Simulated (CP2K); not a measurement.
# Inner-shell spectrum of acetaldoxime, part 2 of 2

Aim: the absorption lines of gas-phase acetaldoxime (N K and C K edges), atom by atom, and how they depend on functional, basis and the core-level correction.

CP2K 2026.2; core excitations of acetaldoxime by linear-response TDDFT with core-valence separation.

So far. Step 2 (Geometry): The optimisation converged. Bond lengths (Å): C1–C2 1.496, C2–N3 1.285, N3–O4 1.426, C–H 1.094 to 1.100, O–H 0.973. Step 4 (GW2X correction, N K edge): Against PBEh(45%) in aug-cc-pVDZ, the leading line moves by +5.32 eV, to 401.42 eV.

**5. C K edge, PBEh(45%), aug-cc-pVDZ**

Level of this step: core excitations by linear-response TDDFT with core-valence separation, all-electron GAPW, PBEh(45%) (CP2K).

One atom of each bonding pattern is excited: C1 (bonded to C and 3 H) and C2 (bonded to C, N and H).

The input, run.inp:

```
&GLOBAL
  PROJECT mol
  RUN_TYPE ENERGY
  PRINT_LEVEL LOW
  PREFERRED_DIAG_LIBRARY SCALAPACK
&END GLOBAL
&FORCE_EVAL
  &DFT
    BASIS_SET_FILE_NAME EMSL_BASIS_SETS
    POTENTIAL_FILE_NAME POTENTIAL
    AUTO_BASIS RI_XAS MEDIUM
    CHARGE 0
    &MGRID
      CUTOFF 300
      REL_CUTOFF 50
      NGRIDS 5
    &END MGRID
    &QS
      METHOD GAPW
    &END QS
    &POISSON
      PERIODIC NONE
      PSOLVER WAVELET
    &END POISSON
    &SCF
      SCF_GUESS RESTART
      EPS_SCF 1.0E-07
      MAX_SCF 60
    &END SCF
    &XC
      &XC_FUNCTIONAL
        &HYB_GGA_XC_PBEH
          _BETA 0.45
        &END HYB_GGA_XC_PBEH
      &END XC_FUNCTIONAL
      &HF
        FRACTION 0.45
        &MEMORY
          MAX_MEMORY 3600
        &END MEMORY
      &END HF
    &END XC
    &XAS_TDP
      &DONOR_STATES
        DEFINE_EXCITED BY_INDEX
        ATOM_LIST 1 2
        STATE_TYPES 1s 1s
        N_SEARCH 4
        LOCALIZE
      &END DONOR_STATES
      TAMM_DANCOFF T
      N_EXCITED 30
      GRID C 150 200
      &KERNEL
        RI_REGION 3
        &XC_FUNCTIONAL
          &HYB_GGA_XC_PBEH
            _BETA 0.45
          &END HYB_GGA_XC_PBEH
        &END XC_FUNCTIONAL
        &EXACT_EXCHANGE
          FRACTION 0.45
        &END EXACT_EXCHANGE
      &END KERNEL
    &END XAS_TDP
    &LOCALIZE
    &END LOCALIZE
  &END DFT
  &SUBSYS
    &CELL
      ABC 13 13 13
      PERIODIC NONE
    &END CELL
    &TOPOLOGY
      &CENTER_COORDINATES
      &END CENTER_COORDINATES
    &END TOPOLOGY
    &COORD
      C    -1.051540    0.251837    0.242728
      C    -0.023113   -0.782058   -0.090226
      N     1.230286   -0.616578   -0.322055
      O     1.604289    0.756514   -0.235998
      H    -0.614275    1.253300    0.287205
      H    -1.854823    0.245075   -0.509407
      H    -1.521948    0.022114    1.210734
      H    -0.324929   -1.831714   -0.154033
      H     2.556054    0.701510   -0.428947
    &END COORD
    &KIND C
      BASIS_SET aug-cc-pVDZ
      POTENTIAL ALL
    &END KIND
    &KIND N
      BASIS_SET aug-cc-pVDZ
      POTENTIAL ALL
    &END KIND
    &KIND O
      BASIS_SET aug-cc-pVDZ
      POTENTIAL ALL
    &END KIND
    &KIND H
      BASIS_SET aug-cc-pVDZ
      POTENTIAL ALL
    &END KIND
  &END SUBSYS
&END FORCE_EVAL
```

The run is started by

```sh
> OMP_NUM_THREADS=2 cp2k.psmp -i run.inp -o run.out
```

Numbers of over 12 decimals in the logs are rounded to 6 here.

Log:

```text
 [... SCF ...]
 Total energy:                                              -208.935581
 [...]
  # Start of calculations for donor state of type 1s for atom   1 of kind C
    The following localized MO(s) have been associated with the donor state(s)
    based on the overlap with the components of a minimal STO basis:
                                             Spin   MO index     overlap(sum)
                                                1          4          0.99146
[...]
Mulliken population analysis retricted to the associated MO(s) yields:
                                                  Spin  MO index     charge
                                                     1         3      0.994
    Calculations done:
    First singlet XAS excitation energy (eV):                281.561755
  !===========================================================================!
  !     End of TDDFPT driven X-rays absorption spectroscopy calculations      !
  !===========================================================================!
 ENERGY| Total FORCE_EVAL ( QS ) energy [hartree]           -208.935581
```

The job ended after 19 s (2 threads of Arm Neoverse V1, shared host; peak memory 1.4 GiB).

137 basis functions. The leading line of an atom is its first one with 35 % of the strongest within 2.5 eV of its lowest line over the strength cut. The first lines with a strength over 0.0015, states within 0.01 eV together:

```csv
atom,energy (eV),states,"strength, one atom"
C1 (bonded to C and 3 H),283.92,1,0.0051
,284.73,1,0.0227
,284.84,1,0.0122
,285.20,1,0.0021
,285.77,1,0.0095
,286.81,1,0.0042
,286.92,1,0.0155
"C2 (bonded to C, N and H)",281.56,1,0.0579
,285.02,1,0.0112
,285.90,1,0.0049
,286.74,1,0.0044
,287.49,1,0.0063
,287.68,1,0.0050
,287.79,1,0.0043
```

On this uncorrected scale the thresholds (GW2X ionisation energy less its shift, from the run below) lie at C1 286.1 and C2 287.1 eV; lines above them are discretised continuum.

Broadened with Gaussians of full width 0.5 eV, alike atoms added (oscillator strength per eV; rows of zeros left out):

```csv
E (eV),sum,C1,C2
281.00,0.003,0.000,0.003
281.25,0.037,0.000,0.037
281.50,0.104,0.000,0.104
281.75,0.073,0.000,0.073
282.00,0.013,0.000,0.013
282.25,0.001,0.000,0.001
283.50,0.002,0.002,0.000
283.75,0.007,0.007,0.000
284.00,0.009,0.009,0.000
284.25,0.007,0.007,0.000
284.50,0.032,0.031,0.001
284.75,0.073,0.063,0.009
285.00,0.059,0.039,0.021
285.25,0.022,0.010,0.012
285.50,0.013,0.010,0.003
285.75,0.026,0.019,0.007
286.00,0.021,0.013,0.009
286.25,0.010,0.005,0.005
286.50,0.016,0.010,0.006
286.75,0.052,0.044,0.009
287.00,0.092,0.086,0.006
287.25,0.086,0.077,0.009
287.50,0.062,0.039,0.023
287.75,0.047,0.016,0.031
288.00,0.032,0.009,0.024
288.25,0.012,0.003,0.008
288.50,0.009,0.007,0.002
288.75,0.012,0.010,0.002
289.00,0.010,0.006,0.003
289.25,0.007,0.003,0.004
289.50,0.009,0.002,0.006
289.75,0.012,0.005,0.007
290.00,0.014,0.008,0.007
290.25,0.013,0.007,0.006
290.50,0.014,0.006,0.009
290.75,0.016,0.003,0.013
291.00,0.019,0.001,0.018
291.25,0.026,0.003,0.023
291.50,0.034,0.010,0.024
291.75,0.031,0.016,0.015
292.00,0.019,0.011,0.008
292.25,0.019,0.010,0.009
292.50,0.018,0.014,0.004
292.75,0.031,0.030,0.002
```

**6. GW2X correction, C K edge**

Changed: GW2X switched on. The orbitals of the earlier run with this functional and basis are copied in, so most of the SCF is skipped.

Edit run.inp of step 5 so:

```diff
@@ -64,2 +64,4 @@
       &END KERNEL
+      &GW2X
+      &END GW2X
     &END XAS_TDP
```

Log:

```text
 [... SCF ...]
 Total energy:                                              -208.935581
 [...]
  # Start of calculations for donor state of type 1s for atom   1 of kind C
    The following localized MO(s) have been associated with the donor state(s)
    based on the overlap with the components of a minimal STO basis:
                                             Spin   MO index     overlap(sum)
                                                1          4          0.99146
[...]
4                        0.000001
      Final GW2X shift for this donor MO (eV):   6.209420
    Calculations done:
    First singlet XAS excitation energy (eV):                287.771175
    Ionization potentials for XPS (GW2X):                    293.315537
  !===========================================================================!
  !     End of TDDFPT driven X-rays absorption spectroscopy calculations      !
  !===========================================================================!
 ENERGY| Total FORCE_EVAL ( QS ) energy [hartree]           -207.906482
```

It took 21 s on 2 threads; peak memory 1.4 GiB.

The closing ENERGY line (-207.906 Ha) differs from the SCF total energy (-208.936 Ha); it is printed after the GW2X step and isn't used here.

Against PBEh(45%) in aug-cc-pVDZ, the leading lines move by +6.46 eV (C1, to 291.19) and +6.21 eV (C2, to 287.77).

```csv
atom,GW2X shift (eV),core ionisation energy (eV),leading line (eV),term value (eV)
C1,6.46,292.52,291.19,1.33
C2,6.21,293.32,287.77,5.55
```

**7. Another functional, N K edge**

Changed: functional from PBEh(45%) to PBEh(60%).

The input, run.inp:

```
&GLOBAL
  PROJECT mol
  RUN_TYPE ENERGY
  PRINT_LEVEL LOW
  PREFERRED_DIAG_LIBRARY SCALAPACK
&END GLOBAL
&FORCE_EVAL
  &DFT
    BASIS_SET_FILE_NAME EMSL_BASIS_SETS
    POTENTIAL_FILE_NAME POTENTIAL
    AUTO_BASIS RI_XAS MEDIUM
    CHARGE 0
    &MGRID
      CUTOFF 300
      REL_CUTOFF 50
      NGRIDS 5
    &END MGRID
    &QS
      METHOD GAPW
    &END QS
    &POISSON
      PERIODIC NONE
      PSOLVER WAVELET
    &END POISSON
    &SCF
      SCF_GUESS ATOMIC
      EPS_SCF 1.0E-07
      MAX_SCF 60
    &END SCF
    &XC
      &XC_FUNCTIONAL
        &HYB_GGA_XC_PBEH
          _BETA 0.60
        &END HYB_GGA_XC_PBEH
      &END XC_FUNCTIONAL
      &HF
        FRACTION 0.6
        &MEMORY
          MAX_MEMORY 3600
        &END MEMORY
      &END HF
    &END XC
    &XAS_TDP
      &DONOR_STATES
        DEFINE_EXCITED BY_INDEX
        ATOM_LIST 3
        STATE_TYPES 1s
        N_SEARCH 4
        LOCALIZE
      &END DONOR_STATES
      TAMM_DANCOFF T
      N_EXCITED 30
      GRID N 150 200
      &KERNEL
        RI_REGION 3
        &XC_FUNCTIONAL
          &HYB_GGA_XC_PBEH
            _BETA 0.60
          &END HYB_GGA_XC_PBEH
        &END XC_FUNCTIONAL
        &EXACT_EXCHANGE
          FRACTION 0.6
        &END EXACT_EXCHANGE
      &END KERNEL
    &END XAS_TDP
    &LOCALIZE
    &END LOCALIZE
  &END DFT
  &SUBSYS
    &CELL
      ABC 13 13 13
      PERIODIC NONE
    &END CELL
    &TOPOLOGY
      &CENTER_COORDINATES
      &END CENTER_COORDINATES
    &END TOPOLOGY
    &COORD
      C    -1.051540    0.251837    0.242728
      C    -0.023113   -0.782058   -0.090226
      N     1.230286   -0.616578   -0.322055
      O     1.604289    0.756514   -0.235998
      H    -0.614275    1.253300    0.287205
      H    -1.854823    0.245075   -0.509407
      H    -1.521948    0.022114    1.210734
      H    -0.324929   -1.831714   -0.154033
      H     2.556054    0.701510   -0.428947
    &END COORD
    &KIND C
      BASIS_SET aug-cc-pVDZ
      POTENTIAL ALL
    &END KIND
    &KIND N
      BASIS_SET aug-cc-pVDZ
      POTENTIAL ALL
    &END KIND
    &KIND O
      BASIS_SET aug-cc-pVDZ
      POTENTIAL ALL
    &END KIND
    &KIND H
      BASIS_SET aug-cc-pVDZ
      POTENTIAL ALL
    &END KIND
  &END SUBSYS
&END FORCE_EVAL
```

Log:

```text
 [... SCF ...]
 Total energy:                                              -208.943699
 [...]
  # Start of calculations for donor state of type 1s for atom   3 of kind N
    The following localized MO(s) have been associated with the donor state(s)
    based on the overlap with the components of a minimal STO basis:
                                             Spin   MO index     overlap(sum)
                                                1          2          0.99433
    The next best overlap for spin 1 is 0.00000 for MO with index    1
    Mulliken population analysis retricted to the associated MO(s) yields:
                                                  Spin  MO index     charge
                                                     1         2      0.994
    Calculations done:
    First singlet XAS excitation energy (eV):                400.754038
  !===========================================================================!
  !     End of TDDFPT driven X-rays absorption spectroscopy calculations      !
  !===========================================================================!
 ENERGY| Total FORCE_EVAL ( QS ) energy [hartree]           -208.943699
```

Run time: 55 s. Hardware: 2 threads; peak memory 1.4 GiB; 90 s of CPU time.

Against PBEh(45%) in aug-cc-pVDZ, the leading line moves by +4.65 eV, to 400.75 eV; the strength of N3's goes from 0.0561 to 0.0621.

**8. Another functional, C K edge**

Changed: functional from PBEh(45%) to BHandHLYP.

Edit run.inp of step 5 so:

```diff
@@ -25,3 +25,3 @@
     &SCF
-      SCF_GUESS RESTART
+      SCF_GUESS ATOMIC
       EPS_SCF 1.0E-07
@@ -31,8 +31,7 @@
       &XC_FUNCTIONAL
-        &HYB_GGA_XC_PBEH
-          _BETA 0.45
-        &END HYB_GGA_XC_PBEH
+        &HYB_GGA_XC_BHANDHLYP
+        &END HYB_GGA_XC_BHANDHLYP
       &END XC_FUNCTIONAL
       &HF
-        FRACTION 0.45
+        FRACTION 0.5
         &MEMORY
@@ -56,8 +55,7 @@
         &XC_FUNCTIONAL
-          &HYB_GGA_XC_PBEH
-            _BETA 0.45
-          &END HYB_GGA_XC_PBEH
+          &HYB_GGA_XC_BHANDHLYP
+          &END HYB_GGA_XC_BHANDHLYP
         &END XC_FUNCTIONAL
         &EXACT_EXCHANGE
-          FRACTION 0.45
+          FRACTION 0.5
         &END EXACT_EXCHANGE
```

Log:

```text
 [... SCF ...]
 Total energy:                                              -209.037898
 [...]
  # Start of calculations for donor state of type 1s for atom   1 of kind C
    The following localized MO(s) have been associated with the donor state(s)
    based on the overlap with the components of a minimal STO basis:
                                             Spin   MO index     overlap(sum)
                                                1          4          0.99129
[...]
Mulliken population analysis retricted to the associated MO(s) yields:
                                                  Spin  MO index     charge
                                                     1         3      0.994
    Calculations done:
    First singlet XAS excitation energy (eV):                283.591081
  !===========================================================================!
  !     End of TDDFPT driven X-rays absorption spectroscopy calculations      !
  !===========================================================================!
 ENERGY| Total FORCE_EVAL ( QS ) energy [hartree]           -209.037898
```

It took 55 s on 2 threads; peak memory 1.5 GiB; 91 s of CPU time.

Against PBEh(45%) in aug-cc-pVDZ, the leading lines move by +2.04 eV (C1, to 286.77) and +2.03 eV (C2, to 283.59); the strength of C1's goes from 0.0227 to 0.0263. The next line of C1 over the strength cut lies 0.18 eV higher, against 0.11.

**9. Another basis, N K edge**

Changed: basis from aug-cc-pVDZ to aug-pc-1.

The input, run.inp:

```
&GLOBAL
  PROJECT mol
  RUN_TYPE ENERGY
  PRINT_LEVEL LOW
  PREFERRED_DIAG_LIBRARY SCALAPACK
&END GLOBAL
&FORCE_EVAL
  &DFT
    BASIS_SET_FILE_NAME EMSL_BASIS_SETS
    POTENTIAL_FILE_NAME POTENTIAL
    AUTO_BASIS RI_XAS MEDIUM
    CHARGE 0
    &MGRID
      CUTOFF 300
      REL_CUTOFF 50
      NGRIDS 5
    &END MGRID
    &QS
      METHOD GAPW
    &END QS
    &POISSON
      PERIODIC NONE
      PSOLVER WAVELET
    &END POISSON
    &SCF
      SCF_GUESS ATOMIC
      EPS_SCF 1.0E-07
      MAX_SCF 60
    &END SCF
    &XC
      &XC_FUNCTIONAL
        &HYB_GGA_XC_PBEH
          _BETA 0.45
        &END HYB_GGA_XC_PBEH
      &END XC_FUNCTIONAL
      &HF
        FRACTION 0.45
        &MEMORY
          MAX_MEMORY 3600
        &END MEMORY
      &END HF
    &END XC
    &XAS_TDP
      &DONOR_STATES
        DEFINE_EXCITED BY_INDEX
        ATOM_LIST 3
        STATE_TYPES 1s
        N_SEARCH 4
        LOCALIZE
      &END DONOR_STATES
      TAMM_DANCOFF T
      N_EXCITED 30
      GRID N 150 200
      &KERNEL
        RI_REGION 3
        &XC_FUNCTIONAL
          &HYB_GGA_XC_PBEH
            _BETA 0.45
          &END HYB_GGA_XC_PBEH
        &END XC_FUNCTIONAL
        &EXACT_EXCHANGE
          FRACTION 0.45
        &END EXACT_EXCHANGE
      &END KERNEL
    &END XAS_TDP
    &LOCALIZE
    &END LOCALIZE
  &END DFT
  &SUBSYS
    &CELL
      ABC 13 13 13
      PERIODIC NONE
    &END CELL
    &TOPOLOGY
      &CENTER_COORDINATES
      &END CENTER_COORDINATES
    &END TOPOLOGY
    &COORD
      C    -1.051540    0.251837    0.242728
      C    -0.023113   -0.782058   -0.090226
      N     1.230286   -0.616578   -0.322055
      O     1.604289    0.756514   -0.235998
      H    -0.614275    1.253300    0.287205
      H    -1.854823    0.245075   -0.509407
      H    -1.521948    0.022114    1.210734
      H    -0.324929   -1.831714   -0.154033
      H     2.556054    0.701510   -0.428947
    &END COORD
    &KIND C
      BASIS_SET aug-pc-1
      POTENTIAL ALL
    &END KIND
    &KIND N
      BASIS_SET aug-pc-1
      POTENTIAL ALL
    &END KIND
    &KIND O
      BASIS_SET aug-pc-1
      POTENTIAL ALL
    &END KIND
    &KIND H
      BASIS_SET aug-pc-1
      POTENTIAL ALL
    &END KIND
  &END SUBSYS
&END FORCE_EVAL
```

Log:

```text
 [... SCF ...]
 Total energy:                                              -208.873536
 [...]
  # Start of calculations for donor state of type 1s for atom   3 of kind N
    The following localized MO(s) have been associated with the donor state(s)
    based on the overlap with the components of a minimal STO basis:
                                             Spin   MO index     overlap(sum)
                                                1          2          0.99327
    The next best overlap for spin 1 is 0.00000 for MO with index    1
    Mulliken population analysis retricted to the associated MO(s) yields:
                                                  Spin  MO index     charge
                                                     1         2      0.993
    Calculations done:
    First singlet XAS excitation energy (eV):                395.657969
  !===========================================================================!
  !     End of TDDFPT driven X-rays absorption spectroscopy calculations      !
  !===========================================================================!
 ENERGY| Total FORCE_EVAL ( QS ) energy [hartree]           -208.873536
```

It took 51 s on 2 threads; peak memory 1.5 GiB; 84 s of CPU time.

Against PBEh(45%) in aug-cc-pVDZ, the leading line moves by -0.44 eV, to 395.66 eV.

```csv
atom,energy (eV),states,"strength, one atom"
N3 (bonded to C and O),395.66,1,0.0582
,398.12,1,0.0586
,400.00,1,0.0046
,400.78,1,0.0021
```

**10. Another basis, C K edge**

Changed: basis from aug-cc-pVDZ to aug-pc-1. The orbitals of the earlier run with this functional and basis are copied in, so most of the SCF is skipped.

Edit run.inp of step 5 so:

```diff
@@ -89,3 +89,3 @@
     &KIND C
-      BASIS_SET aug-cc-pVDZ
+      BASIS_SET aug-pc-1
       POTENTIAL ALL
@@ -93,3 +93,3 @@
     &KIND N
-      BASIS_SET aug-cc-pVDZ
+      BASIS_SET aug-pc-1
       POTENTIAL ALL
@@ -97,3 +97,3 @@
     &KIND O
-      BASIS_SET aug-cc-pVDZ
+      BASIS_SET aug-pc-1
       POTENTIAL ALL
@@ -101,3 +101,3 @@
     &KIND H
-      BASIS_SET aug-cc-pVDZ
+      BASIS_SET aug-pc-1
       POTENTIAL ALL
```

Log:

```text
 [... SCF ...]
 Total energy:                                              -208.873536
 [...]
  # Start of calculations for donor state of type 1s for atom   1 of kind C
    The following localized MO(s) have been associated with the donor state(s)
    based on the overlap with the components of a minimal STO basis:
                                             Spin   MO index     overlap(sum)
                                                1          4          0.99473
[...]
Mulliken population analysis retricted to the associated MO(s) yields:
                                                  Spin  MO index     charge
                                                     1         3      0.993
    Calculations done:
    First singlet XAS excitation energy (eV):                281.265262
  !===========================================================================!
  !     End of TDDFPT driven X-rays absorption spectroscopy calculations      !
  !===========================================================================!
 ENERGY| Total FORCE_EVAL ( QS ) energy [hartree]           -208.873536
```

Wall time 18 s (2 threads); peak memory 1.4 GiB; 30 s of CPU time.

Against PBEh(45%) in aug-cc-pVDZ, the leading lines move by -0.28 eV (C1, to 284.45) and -0.30 eV (C2, to 281.26).

```csv
atom,energy (eV),states,"strength, one atom"
C1 (bonded to C and 3 H),283.64,1,0.0051
,284.45,1,0.0228
,284.55,1,0.0117
,284.89,1,0.0021
"C2 (bonded to C, N and H)",281.26,1,0.0611
,284.74,1,0.0114
,285.61,1,0.0048
,286.39,1,0.0042
```

**11. The N K edge level by level**

```csv
level,exact exchange (%),N3 (eV)
PBEh(45%),45,396.10
PBEh(60%),60,400.75
PBEh(45%) + GW2X,45,401.42
```

Leading lines.

**12. The C K edge level by level**

```csv
level,exact exchange (%),C1 (eV),C2 (eV)
PBEh(45%),45,284.73*,281.56
BHandHLYP,50,286.77*,283.59
PBEh(45%) + GW2X,45,291.19*,287.77
```

Leading lines; a star marks one with a weaker line over the strength cut below it.

**13. Results**

```yaml
n_1s_ionisation_energy_pbeh_45_gw2x: N3 407.28 eV
c_1s_ionisation_energy_pbeh_45_gw2x: C1 292.52 and C2 293.32 eV
n_k_edge_leading_lines_pbeh_45_gw2x: N3 401.42 eV
c_k_edge_leading_lines_pbeh_45_gw2x: C1 291.19 eV and C2 287.77 eV
```

What this shows: At the N K edge the leading line of N3 moves from 396.1 eV (PBEh(45%)) to 400.8 eV (PBEh(60%)); with GW2X it lies at 401.4 eV (PBEh(45%)). At PBEh(45%) + GW2X the leading lines run from C2 (bonded to C, N and H) to C1 (bonded to C and 3 H) over 3.42 eV. Lines are vertical, at one geometry, with no vibrational structure. GW2X ionisation energies and lines can be off by 1 to 2 eV either way, and a good line position may hide errors that cancel. These values hold no scalar relativity, about 0.2 eV for N 1s. Rydberg lines, and the discretised continuum above threshold, depend on the basis and the box.

[Banner, clock and machine lines of the logs are left out without a mark of their own.]

[Logs are printed without paths, hosts, clocks, repeated set-up lines and the standing remarks that a program may print on its own settings, such as how far it seeks lower states.]

[Hosts, paths, dates, database ids (printed as entryN), source tags and the programs' standing remarks are cut or masked in the printed files.]
